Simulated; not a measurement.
# Ionisation potential and electron affinity of PtSSe/PtSSe (1T bilayer), part 2 of 2

How far do hybrids and GW move each band edge of PtSSe/PtSSe (1T bilayer) on an absolute scale?

Density functionals and G0W0, plane waves, PAW, Coulomb interaction cut off across the vacuum. Known limits of the many-body steps: not at the basis limit; coarse mesh for a sheet; no spin polarisation; d states lean on the start; no spin-orbit coupling.

So far. Step 2 (PBEsol, 6×6×1 mesh): The gap is indirect, with the least direct gap 0.13 eV higher. Step 3 (HSE06, 6×6×1 mesh): The gap stands +0.60 eV against PBEsol.

**4. G0W0@PBEsol, 306 bands, 6×6×1 mesh**

Now the one-shot GW correction: screening in the RPA, then the self-energy of the levels asked for. This step takes PAW set soft_1 files.

This step: G0W0 on PBEsol, plane waves, PAW; PAW set soft_1.

File input.yaml:

```yaml
crystal:
  lattice:
    - [3.5876961505, 0.0, 0.0]
    - [-1.7938480753, 3.1070360074, 0.0]
    - [0.0, 0.0, 40.1]
  atoms:
    - { symbol: Pt, position: [0.0, 0.0, 0.4282011685] }
    - { symbol: S, position: [0.3333333333, 0.6666666667, 0.4580853978] }
    - { symbol: Se, position: [0.6666666667, 0.3333333333, 0.3947773364] }
    - { symbol: Pt, position: [0.6666666667, 0.3333333333, 0.5752254939] }
    - { symbol: S, position: [0.0, 0.0, 0.6052226636] }
    - { symbol: Se, position: [0.3333333333, 0.6666666667, 0.5418687614] }
  periodic: [true, true, false]
kpoints:
  mp_grid: { grid: [6, 6, 1] }
hamiltonian:
  xc: pbesol
  pseudopotentials: { kind: paw, paw: { folder: soft_1 }, xc_functional: pbe }
scf:
  occupations: { method: fixed }
gw:
  n_empty_bands: 266
  ecut_chi: 41
  qp_bands: [v2, c2]
  qp_kpoints: band_edges
  screening: { model: contour_deformation }
```

On the command line:

```bash
dft run input.yaml --threads 8 --pin off --max-ram 17510MiB --backend cpu --events-out ev --progress --plain --runs-dir out
```

Numbers of over 12 decimals in the logs are rounded to 6 here.

Log:

```text
[...]
Crystal: 6 atoms, lattice volume = 446.999 Å³
Basis set: ecut = 420 eV, 8577 PW (Γ)
Bands: 48, of which v1, the nominal top of the filled ones, is band 40 counted from 1 (39 counted from 0)
Symmetry: 6 space group operations
[...]
k-points: 7 of 36 (time reversal used)
[...]
1    42     -3.8328   -16.2078    -2.5844   -19.5711  0.7250    -3.0156    -3.0539  root
[...]
6    39     -6.5850   -25.1350     3.4486   -21.7793  0.7055    -6.4923    -6.4921  root
     6    40     -6.4703   -25.4764     3.7772   -21.7363  0.6924    -6.4333    -6.4332  root
     6    41     -4.5995   -16.1302    -2.7738   -19.6805  0.7213    -3.7849    -3.8230  root
     6    42     -4.0871   -15.9335    -3.0246   -19.7596  0.7164    -3.2392    -3.2856  root
[key lines of the parts left out:]
SCF converged after 13 iterations
Free energy (F): -37391.161218 eV
Fermi energy:    -5.591540 eV
```

Elapsed: 1.7 min, on 8 threads of Arm Neoverse V1, shared host; peak memory 5.3 GiB.

Numbers from this step:

| Item | Value |
| --- | --- |
| bands summed | 306 |
| plane waves in the screening matrix | 239 |
| G0W0 gap on the mesh | 1.638 eV |
| k of the valence top | 0, 0.1667, 0 |
| k of the conduction bottom | 0.3333, 0.3333, 0 |
| starting gap on the mesh | 0.9921 eV |
| least direct G0W0 gap on the computed points | 1.769 eV |

The gap on the mesh goes from 0.99 eV to 1.64 eV, a correction of +0.65 eV. Between the two edge states, bare exchange in place of the xc potential would open the gap by 5.34 eV, and correlation takes back 4.70 eV. The start differs from the 0.83 eV found before because this mesh misses an edge.

**5. G0W0@PBEsol, 699 bands, 6×6×1 mesh**

Bands and screening cutoff are moved together, since each hides the error of the other.

input.yaml, as its differences from that of step 4:

```diff
@@ -20,5 +20,6 @@
   occupations: { method: fixed }
+  convergence: { dr2_threshold: 1.0e-10 }
 gw:
-  n_empty_bands: 266
-  ecut_chi: 41
+  n_empty_bands: 659
+  ecut_chi: 75.0
   qp_bands: [v2, c2]
```

Log:

```text
[...]
Crystal: 6 atoms, lattice volume = 446.999 Å³
Basis set: ecut = 420 eV, 8577 PW (Γ)
Bands: 48, of which v1, the nominal top of the filled ones, is band 40 counted from 1 (39 counted from 0)
Symmetry: 6 space group operations
[...]
k-points: 7 of 36 (time reversal used)
[...]
1    42     -3.8326   -16.2078    -2.8254   -19.5711  0.7200    -3.2800    -3.2946  root
[...]
6    39     -6.5848   -25.1351     3.1817   -21.7793  0.7004    -6.7601    -6.7588  root
     6    40     -6.4700   -25.4766     3.5271   -21.7364  0.6871    -6.6857    -6.6830  root
     6    41     -4.5995   -16.1302    -3.0118   -19.6804  0.7162    -4.0467    -4.0610  root
     6    42     -4.0871   -15.9336    -3.2686   -19.7597  0.7113    -3.5107    -3.5296  root
[key lines of the parts left out:]
SCF converged after 17 iterations
Free energy (F): -37391.161218 eV
Fermi energy:    -5.591441 eV
```

It took 12 min on 8 threads; peak memory 16 GiB; 1.5 h of CPU time.

Numbers from this step:

| Quantity | Value |
| --- | --- |
| bands summed | 699 |
| plane waves in the screening matrix | 711 |
| G0W0 gap on the mesh | 1.708 eV |
| k of the valence top | 0, 0.1667, 0 |
| k of the conduction bottom | 0.3333, 0.3333, 0 |
| starting gap on the mesh | 0.9920 eV |
| least direct G0W0 gap on the computed points | 1.839 eV |

Against the run with 6×6×1 mesh, 266 empty bands, screening to 41 eV, PAW set soft_1 files, the gap moves by +0.07 eV.

**6. Edges on one scale**

Energies in eV below the vacuum level of the top face. Times are wall times on 8 threads of Arm Neoverse V1, shared host, good to a factor of about two.

| level | mesh | ionisation potential | electron affinity | difference | time |
| --- | --- | --- | --- | --- | --- |
| PBEsol | 6×6×1 | 6.20 | 5.37 | 0.83 | 8 s |
| HSE06 | 6×6×1 | 6.78 | 5.35 | 1.43 | 2.2 min |
| G0W0@PBEsol, 306 bands | 6×6×1 | 6.10 | 4.46 | 1.64 | 1.7 min |
| G0W0@PBEsol, 699 bands | 6×6×1 | 6.41 | 4.70 | 1.71 | 12 min |

**7. Summary of results**

| Property | Result |
| --- | --- |
| PBEsol | IP 6.20 eV, EA 5.37 eV |
| HSE06 | IP 6.78 eV, EA 5.35 eV |
| G0W0@PBEsol, 699 bands (short of the band limit) | IP 6.41 eV, EA 4.70 eV |
| estimated G0W0 limit | IP 6.64 eV, EA 4.88 eV |
| known limits | not at the basis limit; coarse mesh for a sheet; no spin polarisation; d states lean on the start; no spin-orbit coupling |

**Reading.** From 306 to 699 bands the ionisation potential grows by +0.31 eV while the gap changes by +0.07 eV. A line in one over the bands estimates limits of 6.64 eV and 4.88 eV. The sheet has a dipole: the vacuum levels of its two faces differ (by 1.27 eV in one of the runs), so the bottom face's values shift. The 6×6×1 mesh misses a band edge: over a band path and the mesh of a run apart the PBEsol gap is 0.83 eV, so the G0W0 gap over the zone may lie about 0.16 eV below its value on the mesh. Absolute G0W0 levels, the valence edge above all, usually converge more slowly with bands than the gap, and all values hold for this one mesh. The mesh in the plane is coarse for a sheet; gap and any exciton binding can still move on denser ones. The runs have no spin polarisation. For a closed low-spin shell that is the natural state; where a d or f shell is open it is a constraint, and the gap is then not the crystal's own. With d states at the gap, one-shot GW leans hard on its start. The many-body steps are scalar-relativistic: spin-orbit coupling is not in them.

[Paths, hosts, dates, memory and timing lines, banners, echoed tables and standing remarks are left out of the program output.]

[Logs are printed without paths, hosts, clocks, repeated set-up lines and the standing remarks that a program may print on its own settings, such as how far it seeks lower states.]

[Runs of the session that timed out or met a known fault of the program may be left out.]

[Cells called generated may have been cut or substituted from an entry of the Crystallography Open Database or the Materials Project.]

[Hosts, paths, dates, database ids (printed as entryN), source tags and the programs' standing remarks are cut or masked in the printed files.]
